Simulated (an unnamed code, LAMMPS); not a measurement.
# Liquid mixture of diethyl ether and H2O at 380 K (219 atoms): cheaper and dearer calculations compared, part 3 of 3

One fixed geometry of liquid mixture of diethyl ether and H2O at 380 K (219 atoms) is solved on a ladder of settings. A setting counts as converged where the r.m.s. difference of forces stays under 1 % of the r.m.s. force.

unnamed code; Kohn-Sham DFT, PBE+D4, PAW (set soft_2), plane waves.

The cell: 36 C, 37 O and 146 H. The network of contacts between molecules at the start is that of the classical potential that made the cell. The density was typed from a rule of thumb and may lie off the real one at this temperature. Only the Γ point is sampled, in a cell whose shortest periodic width is 14 Å.

So far. Step 7 (Functional BLYP+D4): Forces differ from the reference by 96 meV/Å r.m.s., 12 % of their size; the pressure by +0.084 GPa and the gap by +0.063 eV. It took 2.4 min and 23 cycles; the reference's time can't be set against it, since the two runs asked for unlike analyses. Step 8 (Changed: scf.mixing.algorithm = "broyden" and …): Forces differ from the reference by 0.006 meV/Å r.m.s., 8.0e-4 % of their size, well within a tolerance of 1 %.

**10. The reference in detail (continued)**

ELF in the bc plane at fractional x = 0.244, with atoms of O and H and C within 0.2 Å of it. It is the smooth field of the valence electrons, not physical close to the nuclei.

Ten even steps from '0' (0.00 × 1e-1) to '9' (9.97 × 1e-1), each cell a mean:
```
0012224651001110379995001688863000123320
0011112220001113566774102688763000011100
0000012210000014742688600255663000000000
0000367776201222445899940001111110000000
1001477788401331112588830001356641000011
6520377776300110000011100003688763000135
7763022211000000001111000001456898200257
6786200000024431133342000110012553101577
7773000000368884122331014655200013552366
1112223102687688300000037768830677788301
0489777611798777300000147657831897687500
0478747840255443100000036777620354553100
0037877620000000000000001223100000000011
3003554200000000000111000000000000002466
5200000000000001344687400000015761013677
7200011100000015787788510000248996001589
3100023210000025787764200002577874100245
7620000000000013456774000001588765200256
5753454310000000013430023465224443101686
5755999962000000000002677789500000001476
2235899984000000000004786476300144322223
0023344420000000000001467897200699756641
0000000000000000012100013664100487667873
0000111110000000168861000124430023356652
```
Columns run along b (13.7 Å), rows up along c (13.7 Å). Atoms in or near the plane, at fractional coordinates: O at (0.99, 0.21), H at (0.13, 0.15), C at (0.45, 0.89), H at (0.51, 0.85), O at (0.65, 0.57), H at (0.80, 0.70), O at (0.13, 0.50), H at (0.07, 0.54), H at (0.79, 0.56), O at (0.62, 0.14), H at (0.67, 0.19), H at (0.64, 0.07), H at (0.78, 0.34), H at (0.51, 0.36) and more.

Mean Löwdin charges: C -0.26, H +0.26, O -0.61 e (they miss 1.3 % of the electrons, so they add up to more than the cell's charge). The largest share in the top eV of filled states is O p (72 % of the projected weight), and in the lowest eV of empty states H s (66 % of the projected weight).

**11. Local order**

Bonds and neighbours are counted at the geometry of the runs.

Density 0.759 g/cm³, 11.70 Å³ an atom.

g(r), total and by pair (bins of 0.2 Å):

```tsv
r (Å)	total	H-H	H-O	H-C	O-O	O-C	C-C
0.90	1.39	0.00	6.15	0.00	0.00	0.00	0.00
1.10	4.20	0.00	4.49	14.55	0.00	0.00	0.00
1.30	0.09	0.00	0.00	0.00	0.00	1.62	0.00
1.50	0.66	0.00	0.16	0.00	0.00	5.20	12.50
1.70	1.23	2.51	0.47	0.00	0.00	0.00	0.00
1.90	0.76	0.95	1.42	0.10	0.00	0.00	0.00
2.10	1.16	0.48	1.53	2.76	0.00	0.00	0.00
2.30	0.88	0.89	0.46	1.11	0.00	1.55	2.03
2.50	0.97	1.27	0.78	0.65	0.70	0.89	0.54
2.70	0.97	1.20	1.04	0.57	2.63	0.00	0.00
2.90	0.91	0.98	1.07	0.49	4.28	0.00	0.00
3.10	0.94	1.04	1.31	0.60	0.64	0.24	0.64
3.30	0.90	0.90	1.21	0.61	1.22	0.84	0.28
3.50	0.87	0.77	1.21	0.73	0.24	1.25	0.87
3.70	0.93	0.89	0.92	0.90	0.99	1.23	1.03
3.90	0.98	0.92	0.91	1.17	0.97	1.15	0.61
4.10	0.95	1.03	0.92	0.96	0.88	0.65	0.38
4.30	1.01	1.06	0.97	1.10	0.89	0.58	0.85
4.50	1.08	1.12	1.06	0.98	1.69	0.98	1.10
4.70	1.06	0.99	1.14	1.07	1.07	1.21	1.14
4.90	1.00	1.05	0.87	1.01	1.11	1.18	0.85
5.10	1.06	1.07	1.07	1.05	0.91	0.79	1.64
5.30	1.02	0.98	1.02	0.95	1.49	1.23	1.24
5.50	1.03	1.00	1.15	1.05	0.83	0.92	0.79
5.70	1.02	1.03	1.01	0.93	1.27	1.23	1.00
5.90	0.99	1.04	1.04	0.91	0.99	0.70	1.12
6.10	0.95	0.94	0.89	1.07	0.80	0.91	0.94
6.30	1.02	0.99	0.98	1.12	1.00	1.05	0.99
```

Bonds by pair of elements; cutoffs follow the first minimum of g(r), held within bounds set by covalent radii, and pairs that aren't listed don't count as bonded:

```tsv
pair A-B	cutoff (Å)	bonds	mean length (Å)	spread (Å)	shortest (Å)	B about A	A about B
H-O	1.21	56	1	0	1	0.384	1.51
H-C	1.34	90	1.10	0.033	1.02	0.616	2.5
O-C	1.73	18	1.43	0.031	1.37	0.486	0.5
C-C	1.85	18	1.50	0.033	1.44	1	1
```

How many atoms have how many bonded neighbours:

```tsv
element	mean	1	2	4
C	4	0	0	36
H	1	146	0	0
O	2	0	37	0
```

Hydrogen bonds between water molecules (O–O under 3.5 Å, H–O···O angle under 30°):

```tsv
hydrogen bonds to other water	molecules
0	2
1	5
2	6
3	10
4	4
5	1
```

With the cutoffs above, all C atoms have 4, all H atoms have 1 and all O atoms have 2 bonded neighbours. The 28 water molecules hold 2.43 hydrogen bonds each to other water on average, with a mean O–O distance of 2.88 Å.

Local excerpt of 8 atoms (numbers count through the whole input) about C1, which bears the longest force; x, y, z are measured from there.

```tsv
atom	x	y	z	distance (Å)	bonds	Löwdin charge (e)	Fx	Fy	Fz (eV/Å)
C1	0.00	0.00	0.00	0.00	4	-0.44	1.44	3.11	0.01
H7	-0.82	-0.65	0.14	1.05	1	0.22	-0.80	-1.12	0.18
H6	1.00	-0.45	0.04	1.10	1	0.18	-0.42	-0.25	0.31
H8	-0.09	0.84	0.76	1.13	1	0.17	0.38	-1.02	-0.19
C2	-0.17	0.72	-1.34	1.53	4	-0.05	-0.06	-0.02	0.55
H10	-1.04	1.40	-1.21	2.12	1	0.18	0.06	-0.47	-0.62
H9	-0.33	-0.06	-2.11	2.14	1	0.17	-0.02	0.62	-0.24
O3	0.95	1.59	-1.70	2.51	2	-0.33	-0.55	-0.94	0.49
```

The column of bonds counts only the pairs H-O within 1.21 Å, H-C within 1.34 Å, O-C within 1.73 Å, C-C within 1.85 Å; other neighbours, such as metal atoms beside each other in a compound, aren't counted, and periodic images can show an atom twice.

**12. Results**

| Property | Result |
| --- | --- |
| free energy per atom | -147.8020 eV/atom |
| pressure | 0.1018 GPa |
| r.m.s. force component | 0.7701 eV/Å |
| gap (highest filled to lowest empty level) | 3.679 eV |
| wall time of the 6 DFT runs | 5.8 min |

Tightening the reference moves its forces by 0.0012 % with the preset high at the same cutoff, within the tolerance. No finished run tests a higher cutoff or a denser k-mesh on its own, so convergence there is open. Of the other numerical variants, scf.mixing.algorithm = "broyden" and scf.mixing.beta = 0.9 (8.0e-4 %) stays within 1 % of the reference; cutoff 250 eV (29 %) and cutoff 200 eV (73 %) lie over 1 %. The change to functional BLYP+D4 moves the forces by 96 meV/Å r.m.s. (12 %).

Between filled and empty levels lie 3.68 eV (at Γ alone); a semilocal functional tends to put such gaps too low. In a disordered cell it changes from sample to sample and from frame to frame. With the cutoffs above, all C atoms have 4, all H atoms have 1 and all O atoms have 2 bonded neighbours. The 28 water molecules hold 2.43 hydrogen bonds each to other water on average, with a mean O–O distance of 2.88 Å.

**Limits.** The force components of 0.77 eV/Å r.m.s. hold both thermal displacement and the mismatch between the potential that made the cell and DFT, above all in bond lengths inside molecules. The pressure of a single frame lacks the kinetic term.

Wall times in the study that this comes from, which may hold more runs than are used here (H146C36O37, 219 atoms), on shared hosts:

| program | run | level | k-mesh | cutoff | hardware | runs | wall time |
| --- | --- | --- | --- | --- | --- | --- | --- |
| unnamed code | SCF and DOS | PBE+D4 | 1×1×1 | 420 eV | 4 threads of Arm Neoverse V2 | 3 | 48 to 55 s each |
| unnamed code | SCF and DOS (altered settings) | PBE+D4 | 1×1×1 | 200 eV | 4 threads of Arm Neoverse V2 | 1 | 23 s |
| unnamed code | SCF and DOS (altered settings) | PBE+D4 | 1×1×1 | 250 eV | 4 threads of Arm Neoverse V2 | 1 | 27 s |
| unnamed code | SCF and DOS | BLYP+D4 | 1×1×1 | 420 eV | 4 threads of Arm Neoverse V2 | 1 | 2.4 min |

[Logs are printed without paths, hosts, clocks, repeated set-up lines and the standing remarks that a program may print on its own settings, such as how far it seeks lower states.]

[Hosts, paths, dates, database ids (printed as entryN), source tags and the programs' standing remarks are cut or masked in the printed files.]
